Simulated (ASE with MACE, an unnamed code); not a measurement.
**Which site? a vacancy of Ru in (11-22) twin boundary in hcp Ru (72 atoms)**

At which site of (11-22) twin boundary in hcp Ru (72 atoms) does a vacancy of Ru cost least, and what about the site decides it?

Calculated with the unnamed code; Kohn-Sham DFT, PBE, PAW (set soft_2), plane waves.

## Step 1: Starting point

The cell holds 72 atoms: 72 Ru. Cell: a = 9.405 Å, b = 6.914 Å, c = 21.166 Å, α = 90.0°, β = 90.0°, γ = 132.9°. It derives from Ru. Two grains of Ru, one the mirror image of the other in the boundary plane, two boundaries a cell; of 6 trial joints (lateral shifts, openings, close atoms taken out) the lowest after a short relaxation with the MACE-MP-0b2 potential was kept (shift [0, 0] of the surface cell, opening 0.00 Å, one of each pair under 1.88 Å removed), then its atoms and the cell's length along the normal were relaxed with that potential. Lattice constants are starting values near those of PBE. Regions: lower grain, 40 atoms (40 Ru); upper grain, 32 atoms (32 Ru).

What the set-up can't give: The cell is under 6 Å thick along one periodic direction, so every atom has periodic images of itself close by, which move with it and show among its neighbours and in g(r).

## Step 2: Single point at the start

The forces at the start show how far the geometry lies from a minimum of this functional.

Input file input.yaml:

```yaml
crystal:
  lattice:
    - [9.40504, 0.0, 0.0]
    - [-4.70252, 5.06849, 0.0]
    - [0.0, 0.0, 21.16618]
  atoms:
    - { symbol: Ru, position: [0.15206, 0.30207, 0.0] }
    - { symbol: Ru, position: [0.31668, 0.80207, 0.0] }
    - { symbol: Ru, position: [0.46519, 0.43311, 0.05967] }
    - { symbol: Ru, position: [0.13458, 0.93311, 0.05967] }
    - { symbol: Ru, position: [0.28857, 0.57604, 0.1119] }
    - { symbol: Ru, position: [0.45414, 0.07604, 0.1119] }
    - { symbol: Ru, position: [0.10749, 0.71384, 0.16816] }
    - { symbol: Ru, position: [0.27302, 0.21384, 0.16816] }
    - { symbol: Ru, position: [0.42955, 0.85948, 0.22233] }
    - { symbol: Ru, position: [0.0966, 0.35948, 0.22233] }
    - { symbol: Ru, position: [0.25261, 0.00559, 0.27761] }
    - { symbol: Ru, position: [0.41965, 0.50559, 0.27761] }
    - { symbol: Ru, position: [0.07618, 0.15123, 0.33179] }
    - { symbol: Ru, position: [0.24172, 0.65123, 0.33179] }
    - { symbol: Ru, position: [0.39507, 0.28907, 0.38808] }
    - { symbol: Ru, position: [0.06067, 0.78907, 0.38808] }
    - { symbol: Ru, position: [0.21462, 0.43195, 0.44031] }
    - { symbol: Ru, position: [0.384, 0.93195, 0.44031] }
    - { symbol: Ru, position: [0.03247, 0.5629, 0.50002] }
    - { symbol: Ru, position: [0.19709, 0.0629, 0.50002] }
    - { symbol: Ru, position: [0.4652, 0.43311, 0.94032] }
    - { symbol: Ru, position: [0.13458, 0.93311, 0.94032] }
    - { symbol: Ru, position: [0.28857, 0.57605, 0.88811] }
    - { symbol: Ru, position: [0.45415, 0.07605, 0.88811] }
    - { symbol: Ru, position: [0.1075, 0.71386, 0.83184] }
    - { symbol: Ru, position: [0.27303, 0.21386, 0.83184] }
    - { symbol: Ru, position: [0.42956, 0.8595, 0.77767] }
    - { symbol: Ru, position: [0.0966, 0.3595, 0.77767] }
    - { symbol: Ru, position: [0.2526, 0.00558, 0.7224] }
    - { symbol: Ru, position: [0.41965, 0.50558, 0.7224] }
    - { symbol: Ru, position: [0.07618, 0.15123, 0.66823] }
    - { symbol: Ru, position: [0.24172, 0.65123, 0.66823] }
    - { symbol: Ru, position: [0.39507, 0.28906, 0.61195] }
    - { symbol: Ru, position: [0.06067, 0.78906, 0.61195] }
    - { symbol: Ru, position: [0.21462, 0.43195, 0.55972] }
    - { symbol: Ru, position: [0.38399, 0.93195, 0.55972] }
    - { symbol: Ru, position: [0.65206, 0.30207, 0.0] }
    - { symbol: Ru, position: [0.81668, 0.80207, 0.0] }
    - { symbol: Ru, position: [0.96519, 0.43311, 0.05967] }
    - { symbol: Ru, position: [0.63458, 0.93311, 0.05967] }
    - { symbol: Ru, position: [0.78857, 0.57604, 0.1119] }
    - { symbol: Ru, position: [0.95414, 0.07604, 0.1119] }
    - { symbol: Ru, position: [0.60749, 0.71384, 0.16816] }
    - { symbol: Ru, position: [0.77302, 0.21384, 0.16816] }
    - { symbol: Ru, position: [0.92955, 0.85948, 0.22233] }
    - { symbol: Ru, position: [0.5966, 0.35948, 0.22233] }
    - { symbol: Ru, position: [0.75261, 0.00559, 0.27761] }
    - { symbol: Ru, position: [0.91965, 0.50559, 0.27761] }
    - { symbol: Ru, position: [0.57618, 0.15123, 0.33179] }
    - { symbol: Ru, position: [0.74172, 0.65123, 0.33179] }
    - { symbol: Ru, position: [0.89507, 0.28907, 0.38808] }
    - { symbol: Ru, position: [0.56067, 0.78907, 0.38808] }
    - { symbol: Ru, position: [0.71462, 0.43195, 0.44031] }
    - { symbol: Ru, position: [0.884, 0.93195, 0.44031] }
    - { symbol: Ru, position: [0.53247, 0.5629, 0.50002] }
    - { symbol: Ru, position: [0.69709, 0.0629, 0.50002] }
    - { symbol: Ru, position: [0.9652, 0.43311, 0.94032] }
    - { symbol: Ru, position: [0.63458, 0.93311, 0.94032] }
    - { symbol: Ru, position: [0.78857, 0.57605, 0.88811] }
    - { symbol: Ru, position: [0.95415, 0.07605, 0.88811] }
    - { symbol: Ru, position: [0.6075, 0.71386, 0.83184] }
    - { symbol: Ru, position: [0.77303, 0.21386, 0.83184] }
    - { symbol: Ru, position: [0.92956, 0.8595, 0.77767] }
    - { symbol: Ru, position: [0.5966, 0.3595, 0.77767] }
    - { symbol: Ru, position: [0.7526, 0.00558, 0.7224] }
    - { symbol: Ru, position: [0.91965, 0.50558, 0.7224] }
    - { symbol: Ru, position: [0.57618, 0.15123, 0.66823] }
    - { symbol: Ru, position: [0.74172, 0.65123, 0.66823] }
    - { symbol: Ru, position: [0.89507, 0.28906, 0.61195] }
    - { symbol: Ru, position: [0.56067, 0.78906, 0.61195] }
    - { symbol: Ru, position: [0.71462, 0.43195, 0.55972] }
    - { symbol: Ru, position: [0.88399, 0.93195, 0.55972] }
kpoints:
  mp_grid: { grid: [2, 3, 1] }
hamiltonian:
  xc: pbe
scf:
  occupations: { method: fermi_dirac, width: 0.1 }
output:
  forces: true
```

The run is started by

```sh
$ dft run input.yaml --threads 6 --pin off --max-ram 102400MiB --backend cuda --events-out ev --progress --plain --runs-dir out
```

Numbers of over 12 decimals in the logs are rounded to 6 here.

The program printed:

```text
Warning: the atoms were moved onto the symmetric positions of the space group found under crystal.symmetry.tolerance 1.0e-5 (fractional; no operation is sought that the atoms, as they stand in a round, miss by more than twice it, and no atom is moved by as much as it), and the run uses the moved positions. [...]
Warning: crystal.symmetry: narrowed to the stabiliser of the k-point mesh — unitary ops 4 → 2; excluded 2 operations that carry a point of the 2×3×1 mesh (shift [0, 0, 0]) off the mesh (the run samples exactly the mesh kpoints.mp_grid names, as under crystal.symmetry.detect: [...]
Engine: dft, x86_64-unknown-linux-gnu
Pseudopotentials: kind: paw
Pseudopotential: Ru, paw, valence charge 16, recommended cutoff 420 eV (normal), Ru.paw
[... 5 lines on functional and potentials left out ...]
device memory: the entry about to start is reckoned to put 19.6 GiB on a device that reports 64.3 GiB free
GPU FFT provider: cuFFT
GPU libraries: cuBLAS 13.8.2, cuFFT 12.4.0, cuSOLVER 12.3.4
Crystal: 72 atoms, lattice volume = 1008.978 Å³
Basis set: ecut = 420 eV, 19757 PW (Γ), exchange–correlation on 128×96×288 points (8 copies of the dense FFT grid, shifted against one another)
Bands: 692, of which v1, the nominal top of the filled ones, is band 576 counted from 1 (575 counted from 0)
Symmetry: 2 space group operations
k-points: 4 of 6 (time reversal used)
[... 3 lines on functional and potentials left out ...]
Initial density: superposition of atomic densities (neutral atoms: chi_scale 0, normalization atom), corrected by the library's trained network
Initial wavefunctions: pseudopotential atomic-orbital guess
GPU buffer pool allocated for 442368 grid points (all kernels)
GPU transforms: local potential and band sums: pruned to the plane-wave sphere, on 64×45×144
Functional: x = pbe(κ = 0.804, μ = 0.219515), c = pbe(β = 0.066725)
SCF iter   1: F=—  HF=-423262.343257 eV  |F-HF|=—  |Δ(HF+E_count)|=         —  Δρ=8.30e-3  dr2=2.89e-1  ethr=1.77e-3  ⟨swp⟩=5.0  Hψ=8226  notcnv=0  defer=3
preconditioner: auto → Kerker (q_TF=auto, 2.789 Å⁻¹)  [metal: Δε(μ)=0.014 eV  Ē_g=4.654 eV  σ=0.100 eV  W_gap=0.03  n_scr=358 (ndim 8)  ℏωp=28.1 eV  f_vac=0.000  D(μ)=62.74/eV (n_scr^D=642)]
SCF iter   2: F=—  HF=-423262.449509 eV  |F-HF|=—  |Δ(HF+E_count)|=   1.06e-1  Δρ=4.63e-3  dr2=8.59e-2  ethr=2.51e-5  ⟨swp⟩=2.0  Hψ=5368  notcnv=0  defer=21
SCF iter   3: F=—  HF=-423262.485932 eV  |F-HF|=—  |Δ(HF+E_count)|=   3.64e-2  Δρ=4.75e-4  dr2=1.45e-3  ethr=7.45e-6  ⟨swp⟩=2.5  Hψ=4410  notcnv=0  defer=21
SCF iter   4: F=—  HF=-423262.482792 eV  |F-HF|=—  |Δ(HF+E_count)|=   3.14e-3  Δρ=9.80e-5  dr2=1.55e-4  ethr=1.26e-7  ⟨swp⟩=2.0  Hψ=4850  notcnv=0  defer=21
SCF iter   5: F=—  HF=-423262.488484 eV  |F-HF|=—  |Δ(HF+E_count)|=   5.69e-3  Δρ=2.98e-5  dr2=1.59e-5  ethr=1.35e-8  ⟨swp⟩=1.0  Hψ=2724  notcnv=0  defer=21
SCF iter   6: F=—  HF=-423262.488726 eV  |F-HF|=—  |Δ(HF+E_count)|=   2.42e-4  Δρ=5.75e-6  dr2=5.76e-7  ethr=1.38e-9  ⟨swp⟩=2.2  Hψ=3868  notcnv=0  defer=21
SCF iter   7: F=-423262.488726 eV  HF=-423262.488726 eV  |F-HF|=3.45e-8  |Δ(HF+E_count)|=  4.66e-10  Δρ=1.31e-6  dr2=4.43e-8  ethr=8.68e-12  ⟨swp⟩=3.0  Hψ=7449  notcnv=0
SCF 1 converged in 7 iterations: F = -423262.488726 eV  dr2 = 4.43e-8
  greatest PAW one-centre occupation: 0.998 electrons in one spin orbital (limit 2), on the Ru atom at site 56 (counted from 0), in its partial waves of l = 0
SCF converged after 7 iterations
Free energy (F): -423262.488726 eV
Harris-Foulkes:  -423262.488726 eV  (|F-HF|=3.45e-8)
Internal energy: -423260.395872 eV  (E = F + TS)
E sigma→0 (E₀):  -423261.442299 eV
Entropy (-TS):   -2.092853 eV (-29.067 meV/atom)
Fermi energy:    22.651625 eV
--- Per-component energies (eV) ---
  E_band       = -4750.497926
  E_kinetic    = 36969.492772
  E_local      = -93585.782066  (includes V_loc(G=0)·N_el)
  E_nonlocal   = 24695.541011
  E_hartree    = 30162.102929
  E_xc         = -13701.753926
  E_vxc        = -17200.295864  (∫ρ·V_xc dr)
  E_paw        = -249168.271913  (= ΣΔE_a)
  E_vpaw       = -15953.638718  (= ΣTr[D̂ρ^β])
  E_aug_tail   = -0.013165  (compensation charges beyond the density's cutoff)
  E_ewald      = -158631.711514
  E_smearing   = -2.092853  (= −TS)
  E_closure    = -0.000000  (closes the sum)
  Σ components = -423262.488726   (vs F -423262.488726, Δ=0.00e0)
--- Forces (eV/Å), atoms counted from 1 ---
  atom   1  Ru     0.10615216    -0.53634206     0.00033918
  atom   2  Ru    -0.13214039    -0.46668964     0.00040142
  atom   3  Ru     0.38868963     0.15568053     0.09749976
  atom   4  Ru    -0.37608439     0.14710779     0.09501369
  atom   5  Ru     0.07860074     0.00177080    -0.03662510
  atom   6  Ru    -0.08221225    -0.00332628     0.00938700
  atom   7  Ru    -0.09299462     0.14372445    -0.01501070
  atom   8  Ru     0.07728865     0.18614574    -0.02256700
  atom   9  Ru    -0.01104189    -0.06076857    -0.03137959
  atom  10  Ru     0.02426334    -0.04192990    -0.03226939
  atom  11  Ru    -0.02521253     0.04200247     0.03948053
  atom  12  Ru     0.01211921     0.06081761     0.03840738
  atom  13  Ru    -0.07726898    -0.18577045     0.02744677
  atom  14  Ru     0.09291277    -0.14352151     0.01980821
[...]
atom  71  Ru     0.37553143    -0.14705561     0.08805573
  atom  72  Ru    -0.38820649    -0.15585640     0.09048419
  max |Σ_I F_I| component: 1.84e-6 eV/Å
```

Run time: 4.7 s. Hardware: 1 × NVIDIA H100 80GB HBM3 with 6 threads of AMD EPYC 7R13 (Zen 3), shared host; peak memory 1.3 GiB.

Reading the cycles: dr2 is the Hartree energy of the density residual (eV), the measure of convergence; HF is the Harris–Foulkes estimate of the energy, which meets the free energy F at convergence.

That memory is the host's; the program planned 19.6 GiB on the GPU.

The program notes that positions were snapped to a detected symmetry. Further notices: symmetry narrowed by mesh.

The r.m.s. force at the start is 0.16 eV/Å.

## Step 3: Relaxation

With the cell held, the atoms are moved downhill towards a nearby minimum.

Input file input.yaml:

```yaml
crystal:
  lattice:
    - [9.40504, 0.0, 0.0]
    - [-4.70252, 5.06849, 0.0]
    - [0.0, 0.0, 21.16618]
  atoms:
    [... the 72 atom lines of step 2 ...]
kpoints:
  mp_grid: { grid: [2, 3, 1] }
hamiltonian:
  xc: pbe
scf:
  occupations: { method: fermi_dirac, width: 0.1 }
output:
  forces: true
relax:
  f_tol: 0.05
  max_steps: 150
```

The program printed:

```text
[...]
GPU FFT provider: cuFFT
GPU libraries: cuBLAS 13.8.2, cuFFT 12.4.0, cuSOLVER 12.3.4
Crystal: 72 atoms, lattice volume = 1008.978 Å³
Basis set: ecut = 420 eV, 19757 PW (Γ), exchange–correlation on 128×96×288 points (8 copies of the dense FFT grid, shifted against one another)
Bands: 692, of which v1, the nominal top of the filled ones, is band 576 counted from 1 (575 counted from 0)
Symmetry: 2 space group operations
k-points: 4 of 6 (time reversal used)
[...]
GPU buffer pool allocated for 442368 grid points (all kernels)
[...]
SCF iter   1: F=—  HF=-423262.343257 eV  |F-HF|=—  |Δ(HF+E_count)|=         —  Δρ=8.30e-3  dr2=2.89e-1  ethr=1.77e-3  ⟨swp⟩=5.0  Hψ=8226  notcnv=0  defer=3
[...]
SCF iter   6: F=-423262.488725 eV  HF=-423262.488726 eV  |F-HF|=4.35e-7  |Δ(HF+E_count)|=   4.07e-7  Δρ=5.58e-6  dr2=6.04e-7  ethr=1.38e-9  ⟨swp⟩=1.5  Hψ=6651  notcnv=0
SCF 1 converged in 6 iterations: F = -423262.488725 eV  dr2 = 6.04e-7
[...]
relax step   1: F+E_penalty+E_count = -423262.48872529 eV  Δ(F+E_penalty+E_count) = +0.000e0 eV  max|allowed force component| = 5.392e-1 eV/Å  Δτ_max = 0.0000 Å  (6 SCF iters, dr2 threshold 6.25e-5 eV, accepted)
[...]
relax step   2: F+E_penalty+E_count = -423262.66670586 eV  Δ(F+E_penalty+E_count) = -1.780e-1 eV  max|allowed force component| = 3.012e-1 eV/Å  Δτ_max = 0.1009 Å  (6 SCF iters, dr2 threshold 1.82e-5 eV, accepted)
[...]
relax step   3: F+E_penalty+E_count = -423262.75160605 eV  Δ(F+E_penalty+E_count) = -8.490e-2 eV  max|allowed force component| = 2.134e-2 eV/Å  Δτ_max = 0.0316 Å  (6 SCF iters, dr2 threshold 5.67e-6 eV, accepted)
[...]
relax step   4: F+E_penalty+E_count = -423262.75160622 eV  Δ(F+E_penalty+E_count) = -1.749e-7 eV  max|allowed force component| = 2.137e-2 eV/Å  Δτ_max = 0.0000 Å  (6 SCF iters, accepted)
SCF converged after 6 iterations
Free energy (F): -423262.751606 eV
[...]
Internal energy: -423260.683421 eV  (E = F + TS)
E sigma→0 (E₀):  -423261.717513 eV
Entropy (-TS):   -2.068185 eV (-28.725 meV/atom)
Fermi energy:    22.654085 eV
[...]
--- Forces (eV/Å), atoms counted from 1 ---
  atom   1  Ru    -0.01431467     0.01989312     0.00009271
  atom   2  Ru     0.00891562     0.02063666     0.00007777
  atom   3  Ru    -0.00787363    -0.01296996     0.01897250
  atom   4  Ru     0.01106131    -0.01065504     0.00704838
  atom   5  Ru    -0.00448219     0.00318810    -0.01670147
  atom   6  Ru     0.00328654     0.00146669    -0.00851452
  atom   7  Ru    -0.01304884    -0.00136973     0.00520343
  atom   8  Ru     0.01068201     0.00217615     0.00378431
  atom   9  Ru     0.00025503    -0.00236919     0.00043949
  atom  10  Ru     0.00154214    -0.00103295    -0.00040309
  atom  11  Ru    -0.00149612     0.00126938     0.00106232
  atom  12  Ru    -0.00024457     0.00255823     0.00017148
  atom  13  Ru    -0.01036787    -0.00215422    -0.00358687
  atom  14  Ru     0.01275287     0.00133422    -0.00505461
[...]
atom  71  Ru    -0.01147896     0.01092406     0.00651799
  atom  72  Ru     0.00822027     0.01325102     0.01854528
  max |Σ_I F_I| component: 1.55e-7 eV/Å
--- Relaxed structure (4 steps of the walk, 4 accepted, 0 SCFs on fresh bases) ---
  F+E_penalty+E_count = -423262.75160622 eV   max|allowed force component| = 2.137e-2 eV/Å
  atoms:
    - { symbol: Ru, position: [0.145295, 0.288075, 4.941873713884698e-6] }
    - { symbol: Ru, position: [0.309304, 0.788840, 5.049122193309695e-6] }
    - { symbol: Ru, position: [0.468362, 0.434373, 0.059996] }
    - { symbol: Ru, position: [0.132683, 0.934432, 0.059965] }
[...]
- { symbol: Ru, position: [0.880836, 0.930692, 0.560000] }
```

Elapsed: 9 s, on 1 × NVIDIA H100 80GB HBM3 with 6 threads; peak memory 1.3 GiB; 15 s of CPU time.

That memory is the host's; the program planned 19.6 GiB on the GPU.

The relaxation converged after 4 steps, 0.263 eV below its start, with a largest force component of 0.021 eV/Å.

[end of part 1 of 3]

[Logs are printed without paths, hosts, clocks, repeated set-up lines and the standing remarks that a program may print on its own settings, such as how far it seeks lower states.]

[Hosts, paths, dates, database ids (printed as entryN), source tags and the programs' standing remarks are cut or masked in the printed files.]
